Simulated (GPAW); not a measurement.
**wurtzite (GaN)₁₋ₓ(InN)ₓ at x = 0.25: the N K absorption edge**

What does the N K edge look like in wurtzite (GaN)₁₋ₓ(InN)ₓ at x = 0.25?

Main program and level: GPAW 26.7.0; X-ray absorption from dipole matrix elements to empty bands, plane-wave PAW LDA.

Most raw output is cut from this account.

### 1. The starting structure

The cell holds 16 atoms: 6 Ga, 8 N and 2 In. Its edges and angles: a = 6.556 Å, b = 5.678 Å, c = 5.314 Å, α = 90.0°, β = 90.0°, γ = 90.0°. 16-atom wurtzite cell, 2 of 8 Ga sites taken by In at random, lattice constants typed for the ends and interpolated (Vegard).

Structure file:

```xyz
16
Lattice="6.5560 0.0000 0.0000 0.0000 5.6777 0.0000 0.0000 0.0000 5.3145" Properties=species:S:1:pos:R:3 pbc="T T T"
Ga    6.5472    0.0132    0.0050
N     6.5540    1.8904    0.6685
In    0.0112    1.8889    2.6622
N     6.5542    0.0079    3.3067
Ga    1.6462    2.8565    5.3118
N     1.6270    4.7451    0.6574
Ga    1.6341    4.7117    2.6523
N     1.6480    2.8357    3.3354
Ga    3.2956    5.6741    0.0078
N     3.2768    1.9076    0.6496
Ga    3.2618    1.8832    2.6661
N     3.2988    5.6754    3.3087
Ga    4.9180    2.8642    0.0036
N     4.9355    4.7188    0.6477
In    4.9181    4.7205    2.6819
N     4.9159    2.8481    3.3007
```

### 2. Relaxation

The cell was built by hand, so its atoms are relaxed first: near-edge features follow bond lengths closely.

Input file relax.py:

```python
import numpy as np
from ase import Atoms
from ase.parallel import parprint, paropen
from gpaw import GPAW, PW, FermiDirac, Mixer, MixerDif, setup_paths
from ase.optimize import BFGS

atoms = Atoms('GaNInNGaNGaNGaNGaNGaNInN',
    cell=[[6.556, 0, 0],
     [0, 5.677663, 0],
     [0, 0, 5.3145]],
    scaled_positions=[[0.998653, 0.002333, 0.000943],
     [0.999697, 0.332957, 0.125791],
     [0.001706, 0.332697, 0.500933],
     [0.99973, 0.001389, 0.622212],
     [0.251104, 0.50311, 0.999493],
     [0.248175, 0.835745, 0.123703],
     [0.24926, 0.829873, 0.49906],
     [0.251368, 0.49945, 0.62761],
     [0.502686, 0.999366, 0.001472],
     [0.499817, 0.335979, 0.12224],
     [0.497534, 0.331686, 0.501657],
     [0.503172, 0.999605, 0.622575],
     [0.75015, 0.504471, 0.000673],
     [0.752826, 0.831122, 0.121873],
     [0.750172, 0.831413, 0.504629],
     [0.749826, 0.501626, 0.621067]],
    pbc=True)
atoms.calc = GPAW(legacy_gpaw=True, mode=PW(500, force_complex_dtype=True), xc='LDA', setups={},
    kpts={'size': (3, 3, 3), 'gamma': True}, occupations=FermiDirac(0.08),
    charge=0, mixer=Mixer(0.1, 5, 50), maxiter=150,
    convergence={'density': 0.0001, 'eigenstates': 1e-6}, txt='relax.txt')
steps = []
opt = BFGS(atoms, logfile='-')
opt.attach(lambda: steps.append([atoms.get_potential_energy(), float(np.linalg.norm(atoms.get_forces(), axis=1).max())]))
done = opt.run(fmax=0.05, steps=30)
out = dict(done=bool(done), steps=steps, frac=atoms.get_scaled_positions().tolist())
import json
with paropen('out.json', 'w') as f:
    json.dump(out, f)
```

Run with:

```console
> OMP_NUM_THREADS=1 mpirun -n 4 gpaw python relax.py
```

Elapsed: 1.8 min, on 4 MPI ranks of INTEL XEON PLATINUM 8581C at 2.30GHz (Emerald Rapids), shared host; peak memory 0.31 GiB.

In 11 steps the energy fell by 1249 meV (energies extrapolated to zero smearing) and the largest force to 0.043 eV/Å. Atom 12 (N; the text counts from 1, the script from 0) is among those that moved most, by 0.16 Å.

### 3. Ground state of the crystal

The ground state comes first: it tells whether the system has a gap, which decides how the excited electron is treated.

Input file scf.py:

```python
import numpy as np
from ase import Atoms
from ase.parallel import parprint, paropen
from gpaw import GPAW, PW, FermiDirac, Mixer, MixerDif, setup_paths
from gpaw.test import gen
setup_paths.insert(0, '.')
gen('N', name='nch1s', xcname='LDA', corehole=(1, 0, 0), write_xml=True)
from gpaw.mpi import world
world.barrier()

atoms = Atoms('GaNInNGaNGaNGaNGaNGaNInN',
    cell=[[6.556, 0, 0],
     [0, 5.677663, 0],
     [0, 0, 5.3145]],
    scaled_positions=[[0.0048604, 0.9959135, 0.999739],
     [0.0023072, 0.3340881, 0.0990402],
     [0.0068496, 0.332908, 0.5019253],
     [0.0146742, 0.9846891, 0.6343463],
     [0.2550297, 0.5050854, 0.0014165],
     [0.2524386, 0.8336412, 0.1300411],
     [0.2557548, 0.8342755, 0.5025995],
     [0.2661809, 0.5147329, 0.6328695],
     [0.4955849, 0.0052752, 0.0014349],
     [0.4982865, 0.3337797, 0.1301004],
     [0.4951579, 0.3343255, 0.5025804],
     [0.4845318, 0.0147972, 0.6329217],
     [0.7458253, 0.4959355, 0.9997229],
     [0.7481755, 0.8341572, 0.0991467],
     [0.7439792, 0.833003, 0.5018525],
     [0.7362555, 0.484749, 0.6343451]],
    pbc=True)
atoms.calc = calc = GPAW(legacy_gpaw=True, mode=PW(500, force_complex_dtype=True), xc='LDA', setups={1: 'nch1s'},
    kpts={'size': (3, 4, 4), 'gamma': True}, occupations=FermiDirac(0.05),
    charge=0, mixer=Mixer(0.1, 5, 50), maxiter=150,
    convergence={'density': 0.0001, 'eigenstates': 1e-6}, txt='scf.txt')
energy = atoms.get_potential_energy() + calc.get_reference_energy()
ef = calc.get_fermi_level()
out = dict(energy=energy, fermi=ef, forces=atoms.get_forces().tolist())
parprint(f'all-electron energy {energy:.4f} eV, Fermi level {ef:.4f} eV')
ev = np.array([[calc.get_eigenvalues(k, s) for k in range(len(calc.get_ibz_k_points()))] for s in range(calc.get_number_of_spins())])
out['homo'], out['lumo'], out['counts'] = ev[ev < ef].max(), ev[ev > ef].min(), sorted(set((ev < ef).sum((0, 2)).tolist()))
out['filled'] = (ev[:, 0] < ef).sum(1).tolist()
import json
with paropen('out.json', 'w') as f:
    json.dump(out, f)
```

Run with:

```console
> OMP_NUM_THREADS=1 mpirun -n 4 gpaw python scf.py
```

Wall time 28 s (4 MPI ranks); peak memory 0.32 GiB.

The mesh shows a gap of 1.09 eV. The excited electron is kept all the same, so that all members of the series, with or without a gap, are treated alike.

### 4. Reference energy of the cell

The photon energy needs a difference of total energies, so the cell and mesh of the coming hole run are first run without a hole.

Changes to scf.py since step 3:

```diff
@@ -32,3 +32,3 @@
 atoms.calc = calc = GPAW(legacy_gpaw=True, mode=PW(500, force_complex_dtype=True), xc='LDA', setups={1: 'nch1s'},
-    kpts={'size': (3, 4, 4), 'gamma': True}, occupations=FermiDirac(0.05),
+    kpts={'size': (3, 3, 3), 'gamma': True}, occupations=FermiDirac(0.02),
     charge=0, mixer=Mixer(0.1, 5, 50), maxiter=150,
```

Wall time 17 s (4 MPI ranks); peak memory 0.29 GiB.

Reference energy: -648387.171 eV with the cores included.

### 5. Spectrum with XCH, N atom 2

The holes are 5.3 Å apart. In GPAW the data set carries the hole's charge, so charge=0 means a charged cell and charge=-1 a neutral one. The excited electron is kept in the cell, where it fills the lowest empty states and screens the hole. After the field has converged, empty bands are computed with the density fixed and the dipole matrix elements are summed.

The absorber has 3 Ga at 1.99 Å and 1 In at 2.14 Å (distorted tetrahedral).

Input file xas.py:

```python
import numpy as np
from ase import Atoms
from ase.parallel import parprint, paropen
from gpaw import GPAW, PW, FermiDirac, Mixer, MixerDif, setup_paths
from gpaw.test import gen
setup_paths.insert(0, '.')
gen('N', name='fch1s', xcname='LDA', corehole=(1, 0, 1), write_xml=True)
from gpaw.mpi import world
world.barrier()

atoms = Atoms('GaNInNGaNGaNGaNGaNGaNInN',
    cell=[[6.556, 0, 0],
     [0, 5.677663, 0],
     [0, 0, 5.3145]],
    scaled_positions=[[0.0048604, 0.9959135, 0.999739],
     [0.0023072, 0.3340881, 0.0990402],
     [0.0068496, 0.332908, 0.5019253],
     [0.0146742, 0.9846891, 0.6343463],
     [0.2550297, 0.5050854, 0.0014165],
     [0.2524386, 0.8336412, 0.1300411],
     [0.2557548, 0.8342755, 0.5025995],
     [0.2661809, 0.5147329, 0.6328695],
     [0.4955849, 0.0052752, 0.0014349],
     [0.4982865, 0.3337797, 0.1301004],
     [0.4951579, 0.3343255, 0.5025804],
     [0.4845318, 0.0147972, 0.6329217],
     [0.7458253, 0.4959355, 0.9997229],
     [0.7481755, 0.8341572, 0.0991467],
     [0.7439792, 0.833003, 0.5018525],
     [0.7362555, 0.484749, 0.6343451]],
    pbc=True)
atoms.calc = calc = GPAW(legacy_gpaw=True, mode=PW(500, force_complex_dtype=True), xc='LDA', setups={1: 'fch1s'},
    kpts={'size': (3, 3, 3), 'gamma': True}, occupations=FermiDirac(0.04),
    charge=-1, mixer=Mixer(0.1, 5, 50), maxiter=150,
    convergence={'density': 0.0001, 'eigenstates': 1e-6}, txt='scf.txt')
energy = atoms.get_potential_energy() + calc.get_reference_energy()
ef = calc.get_fermi_level()
out = dict(energy=energy, fermi=ef, forces=atoms.get_forces().tolist())
parprint(f'all-electron energy {energy:.4f} eV, Fermi level {ef:.4f} eV')
ev = np.array([[calc.get_eigenvalues(k, s) for k in range(len(calc.get_ibz_k_points()))] for s in range(calc.get_number_of_spins())])
out['homo'], out['lumo'], out['counts'] = ev[ev < ef].max(), ev[ev > ef].min(), sorted(set((ev < ef).sum((0, 2)).tolist()))
out['filled'] = (ev[:, 0] < ef).sum(1).tolist()

from ase.units import Ha
from gpaw.xas import dipole_matrix_elements
nb = int(calc.get_number_of_electrons() / 2) + 103
top, nb = nb, nb + 8 + nb // 12
nscf = calc.fixed_density(kpts={'size': (4, 4, 4), 'gamma': True}, nbands=nb,
    convergence={'bands': top, 'eigenstates': 5e-3}, maxiter=60, txt='nscf.txt')
cell = atoms.cell.array
ops = [cell.T @ U.T @ np.linalg.inv(cell.T) for U in nscf.wfs.kd.symmetry.op_scc]
filled = [42]  # bands filled in the ground state, by spin
E = np.arange(-6, 30, 0.1)
fwhm = np.interp(E, [4, 25], [0.9, 3.5])
Y, X, zero, highest = 0, 0, 1e9, 1e9
for spin in range(nscf.get_number_of_spins()):
    wfs = nscf.wfs
    mine = wfs.bd.get_slice()  # this rank's bands
    A = dipole_matrix_elements(wfs.setups[1])
    eps = np.zeros((wfs.kd.nibzkpts, nb))
    d = np.zeros((3, A.shape[1], wfs.kd.nibzkpts, nb), complex)
    for kpt in wfs.kpt_u:
        if kpt.s == spin and 1 in kpt.P_ani:
            eps[kpt.k, mine] = kpt.eps_n * Ha
            d[:, :, kpt.k, mine] = (kpt.weight * wfs.nspins / 2) ** 0.5 * np.inner(A, kpt.P_ani[1])
    world.sum(eps)
    world.sum(d)
    T = np.einsum('amkn,bmkn->abkn', d, d.conj()).real
    T = sum(np.einsum('ai,ijkn,bj->abkn', R, T, R) for R in ops) / len(ops)
    empty = np.ones_like(eps, bool) & (np.arange(nb) >= filled[spin])
    zero, highest = min(zero, eps[empty].min()), min(highest, eps[:, top - 1].min())
    lines = [(eps, T, empty)] if spin == 0 else lines + [(eps, T, empty)]
for eps, T, empty in lines:
    f = np.einsum('aakn->akn', T).reshape(3, -1)
    x = eps.ravel() - zero
    w = np.interp(x, E, fwhm) / 2.35482
    g = np.exp(-0.5 * ((E[:, None] - x) / w) ** 2) / (w * (2 * np.pi) ** 0.5)
    Y = Y + (f * empty.ravel()) @ g.T
    X = X + (f * ~empty.ravel()) @ g.T
out.update(E=E.round(2).tolist(), xas=Y.tolist(), xes=X.tolist(), zero=zero, valid=highest - zero, nk=len(eps), nb=nb)
for i in range(0, len(E), 10):
    parprint(f'{E[i]:7.2f}', *(f'{v:10.3e}' for v in Y[:, i]))
import json
with paropen('out.json', 'w') as f:
    json.dump(out, f)
```

Run with:

```console
> OMP_NUM_THREADS=1 mpirun -n 4 gpaw python xas.py
```

It took 69 s on 4 MPI ranks; peak memory 0.52 GiB.

The N K spectrum, N atom 2, excited-electron core hole (neutral cell) (energy from the bottom of the conduction band, which holds the excited electron; intensity scaled to a mean of 1 over the first 20 eV):

```csv
E (eV),isotropic,ε ∥ x,ε ∥ y,ε ∥ z
-2.0,0.00,0.00,0.00,0.00
-1.4,0.00,0.00,0.00,0.00
-0.8,0.00,0.00,0.00,0.00
-0.2,0.00,0.00,0.00,0.00
0.4,0.01,0.03,0.01,0.01
1.0,0.08,0.10,0.09,0.06
1.6,0.24,0.24,0.20,0.29
2.2,0.65,0.61,0.46,0.87
2.8,1.40,1.31,1.26,1.65
3.4,2.02,1.96,1.82,2.27
4.0,2.39,2.18,2.45,2.55
4.6,2.79,2.85,3.44,2.09
5.2,3.21,3.61,4.10,1.91
5.8,2.74,3.37,2.90,1.95
6.4,1.84,2.21,1.58,1.72
7.0,1.35,1.45,1.14,1.47
7.6,1.18,0.99,0.94,1.60
8.2,1.17,0.86,0.93,1.73
8.8,1.02,0.84,0.94,1.29
9.4,0.89,0.88,0.98,0.82
10.0,0.86,0.97,1.06,0.55
10.6,0.85,1.05,1.10,0.41
11.2,0.84,1.07,1.05,0.39
11.8,0.74,0.92,0.86,0.44
12.4,0.59,0.66,0.62,0.51
13.0,0.47,0.44,0.43,0.54
13.6,0.39,0.32,0.33,0.53
14.2,0.35,0.27,0.28,0.50
14.8,0.35,0.27,0.28,0.50
15.4,0.39,0.32,0.32,0.52
16.0,0.44,0.39,0.39,0.53
16.6,0.48,0.44,0.46,0.55
17.2,0.53,0.50,0.52,0.58
17.8,0.60,0.58,0.59,0.62
18.4,0.67,0.69,0.67,0.65
19.0,0.74,0.80,0.75,0.66
19.6,0.79,0.90,0.85,0.63
20.2,0.85,0.99,0.98,0.58
20.8,0.92,1.09,1.12,0.56
21.4,0.99,1.16,1.24,0.58
22.0,1.04,1.19,1.27,0.65
22.6,1.04,1.15,1.22,0.74
23.2,0.99,1.06,1.10,0.81
23.8,0.92,0.95,0.94,0.86
24.4,0.84,0.85,0.81,0.87
25.0,0.78,0.78,0.71,0.86
25.6,0.75,0.74,0.65,0.85
26.2,0.73,0.71,0.63,0.85
```

Main maxima below 24 eV (height): 5.3 eV (3.21) and 22.3 eV (1.04). A K edge sees empty p states on the absorber.

The total-energy difference is 402.33 eV. One term is added: -7.76 eV, since the hole is spin-paired here and a spin-polarised one costs that much less in the free atom (computed apart). The photon energy is then 394.57 eV. The functional leaves an error in such absolute values: in the free atom LDA prices this hole 3.5 eV below PBE (computed apart), and PBE is itself good to a few eV.

### 6. Reference energy of the cell

The absorbing element, whose data set is made anew, changes for the next run, so it gets a reference energy of its own.

Changes to scf.py since step 4:

```diff
@@ -6,3 +6,3 @@
 setup_paths.insert(0, '.')
-gen('N', name='nch1s', xcname='LDA', corehole=(1, 0, 0), write_xml=True)
+gen('Ga', name='nch1s', xcname='LDA', corehole=(1, 0, 0), write_xml=True)
 from gpaw.mpi import world
@@ -31,3 +31,3 @@
     pbc=True)
-atoms.calc = calc = GPAW(legacy_gpaw=True, mode=PW(500, force_complex_dtype=True), xc='LDA', setups={1: 'nch1s'},
+atoms.calc = calc = GPAW(legacy_gpaw=True, mode=PW(500, force_complex_dtype=True), xc='LDA', setups={4: 'nch1s'},
     kpts={'size': (3, 3, 3), 'gamma': True}, occupations=FermiDirac(0.02),
```

Run with:

```console
> OMP_NUM_THREADS=1 mpirun -n 4 gpaw python scf.py
```

Run time: 18 s. Hardware: 4 MPI ranks; peak memory 0.29 GiB; 70 s of CPU time.

Reference energy: -648387.171 eV with the cores included.

### 7. Spectrum with XCH, Ga atom 5

The holes are 5.3 Å apart. The excited electron is kept in the cell, where it fills the lowest empty states and screens the hole. After the field has converged, empty bands are computed with the density fixed and the dipole matrix elements are summed.

The absorber has 1 N at 1.96 Å and 3 N at 1.99 Å (tetrahedral).

Changes to xas.py since step 5:

```diff
@@ -6,3 +6,3 @@
 setup_paths.insert(0, '.')
-gen('N', name='fch1s', xcname='LDA', corehole=(1, 0, 1), write_xml=True)
+gen('Ga', name='fch1s', xcname='LDA', corehole=(1, 0, 1), write_xml=True)
 from gpaw.mpi import world
@@ -31,3 +31,3 @@
     pbc=True)
-atoms.calc = calc = GPAW(legacy_gpaw=True, mode=PW(500, force_complex_dtype=True), xc='LDA', setups={1: 'fch1s'},
+atoms.calc = calc = GPAW(legacy_gpaw=True, mode=PW(500, force_complex_dtype=True), xc='LDA', setups={4: 'fch1s'},
     kpts={'size': (3, 3, 3), 'gamma': True}, occupations=FermiDirac(0.04),
@@ -53,3 +53,3 @@
 E = np.arange(-6, 30, 0.1)
-fwhm = np.interp(E, [4, 25], [0.9, 3.5])
+fwhm = np.interp(E, [4, 25], [1.82, 3.5])
 Y, X, zero, highest = 0, 0, 1e9, 1e9
@@ -58,3 +58,3 @@
     mine = wfs.bd.get_slice()  # this rank's bands
-    A = dipole_matrix_elements(wfs.setups[1])
+    A = dipole_matrix_elements(wfs.setups[4])
     eps = np.zeros((wfs.kd.nibzkpts, nb))
@@ -62,5 +62,5 @@
     for kpt in wfs.kpt_u:
-        if kpt.s == spin and 1 in kpt.P_ani:
+        if kpt.s == spin and 4 in kpt.P_ani:
             eps[kpt.k, mine] = kpt.eps_n * Ha
-            d[:, :, kpt.k, mine] = (kpt.weight * wfs.nspins / 2) ** 0.5 * np.inner(A, kpt.P_ani[1])
+            d[:, :, kpt.k, mine] = (kpt.weight * wfs.nspins / 2) ** 0.5 * np.inner(A, kpt.P_ani[4])
     world.sum(eps)
```

Run with:

```console
> OMP_NUM_THREADS=1 mpirun -n 4 gpaw python xas.py
```

Wall time 67 s (4 MPI ranks); peak memory 0.52 GiB.

The Ga K spectrum, Ga atom 5, excited-electron core hole (neutral cell) (energy from the bottom of the conduction band, which holds the excited electron; intensity scaled to a mean of 1 over the first 20 eV):

```csv
E (eV),isotropic,ε ∥ x,ε ∥ y,ε ∥ z
-2.0,0.00,0.00,0.00,0.00
-1.5,0.00,0.00,0.00,0.00
-1.0,0.00,0.00,0.00,0.00
-0.5,0.00,0.00,0.00,0.00
0.0,0.00,0.00,0.00,0.00
0.5,0.01,0.01,0.01,0.01
1.0,0.04,0.04,0.04,0.04
1.5,0.12,0.13,0.12,0.11
2.0,0.29,0.32,0.29,0.26
2.5,0.56,0.59,0.56,0.51
3.0,0.85,0.87,0.86,0.82
3.5,1.07,1.07,1.06,1.08
4.0,1.15,1.14,1.11,1.21
4.5,1.15,1.11,1.07,1.25
5.0,1.14,1.05,1.04,1.33
5.5,1.20,1.06,1.07,1.47
6.0,1.33,1.18,1.19,1.62
6.5,1.50,1.40,1.40,1.70
7.0,1.72,1.71,1.72,1.71
7.5,1.93,2.07,2.07,1.64
8.0,2.04,2.32,2.31,1.49
8.5,1.96,2.31,2.28,1.28
9.0,1.72,2.06,2.02,1.09
9.5,1.46,1.69,1.67,1.00
10.0,1.26,1.35,1.38,1.04
10.5,1.15,1.13,1.18,1.14
11.0,1.09,0.98,1.03,1.25
11.5,1.01,0.86,0.90,1.26
12.0,0.90,0.75,0.78,1.18
12.5,0.79,0.65,0.68,1.04
13.0,0.69,0.57,0.60,0.90
13.5,0.62,0.52,0.55,0.80
14.0,0.59,0.50,0.53,0.75
14.5,0.59,0.51,0.53,0.74
15.0,0.63,0.55,0.56,0.77
15.5,0.69,0.62,0.62,0.84
16.0,0.78,0.71,0.70,0.94
16.5,0.88,0.81,0.79,1.04
17.0,0.98,0.93,0.89,1.12
17.5,1.06,1.04,0.99,1.16
18.0,1.11,1.12,1.08,1.14
18.5,1.12,1.16,1.14,1.07
19.0,1.09,1.15,1.16,0.96
19.5,1.03,1.09,1.13,0.86
20.0,0.96,1.02,1.07,0.79
20.5,0.90,0.95,0.99,0.74
21.0,0.85,0.90,0.92,0.72
21.5,0.81,0.86,0.85,0.72
22.0,0.78,0.83,0.79,0.71
22.5,0.76,0.81,0.74,0.72
23.0,0.74,0.78,0.70,0.73
23.5,0.72,0.74,0.67,0.76
24.0,0.71,0.71,0.64,0.79
24.5,0.71,0.67,0.63,0.82
25.0,0.71,0.65,0.63,0.84
25.5,0.71,0.64,0.64,0.84
26.0,0.71,0.64,0.67,0.82
```

Main maxima below 25 eV (height): 8.0 eV (2.04) and 18.4 eV (1.13). 

The energy difference (zero at 10382 eV) isn't read as a photon energy: for so heavy an absorber the terms left out (the hole's spin, the functional's error) amount to tens of eV or more.

### 8. What came out

| Item | Value |
| --- | --- |
| absorber and edge | N K, atom 2 of the ground-state input (counted from 1) |
| surroundings | 3 Ga at 1.99 Å and 1 In at 2.14 Å (distorted tetrahedral) |
| highest intensity below 16 eV | 5.3 eV above the zero, height 3.21 |
| photon energy of the zero, with the added terms | 394.6 eV (raw 402.3 eV; LDA puts this hole about 4 eV below PBE, itself good to a few eV) |

In words: The N K edge of atom 2, with 3 Ga at 1.99 Å and 1 In at 2.14 Å (distorted tetrahedral), has its highest intensity of the first 16 eV at 5.3 eV above the zero, near 400 eV in photon energy (LDA puts this hole about 4 eV below PBE, itself good to a few eV), 3.2 times the mean level of the first 20 eV (Gaussian full width 0.9 eV up to 4 eV, rising linearly to 3.5 eV at 25 eV). At the N K edge of atom 2 polarisation matters most near 5.1 eV, where the curves differ by 2.2 on this scale. The holes are only 5.3 Å apart, so the shape is probably not converged with cell size; no larger cell was run here. The mesh is coarse (0.30 Å⁻¹ between points), so small maxima may be mesh ripples.

[Logs are printed without paths, hosts, clocks, repeated set-up lines and the standing remarks that a program may print on its own settings, such as how far it seeks lower states.]

[Hosts, paths, dates, database ids (printed as entryN), source tags and the programs' standing remarks are cut or masked in the printed files.]

[Lists of maxima count a maximum above −3 eV only where it reaches 4 % of the highest in the window and stands out from its surroundings by 2 % of it (1.5 % where it reaches 55 %); shoulders and weaker maxima are passed over, and of the rest the first, up to two pre-edge ones and the few strongest are named.]
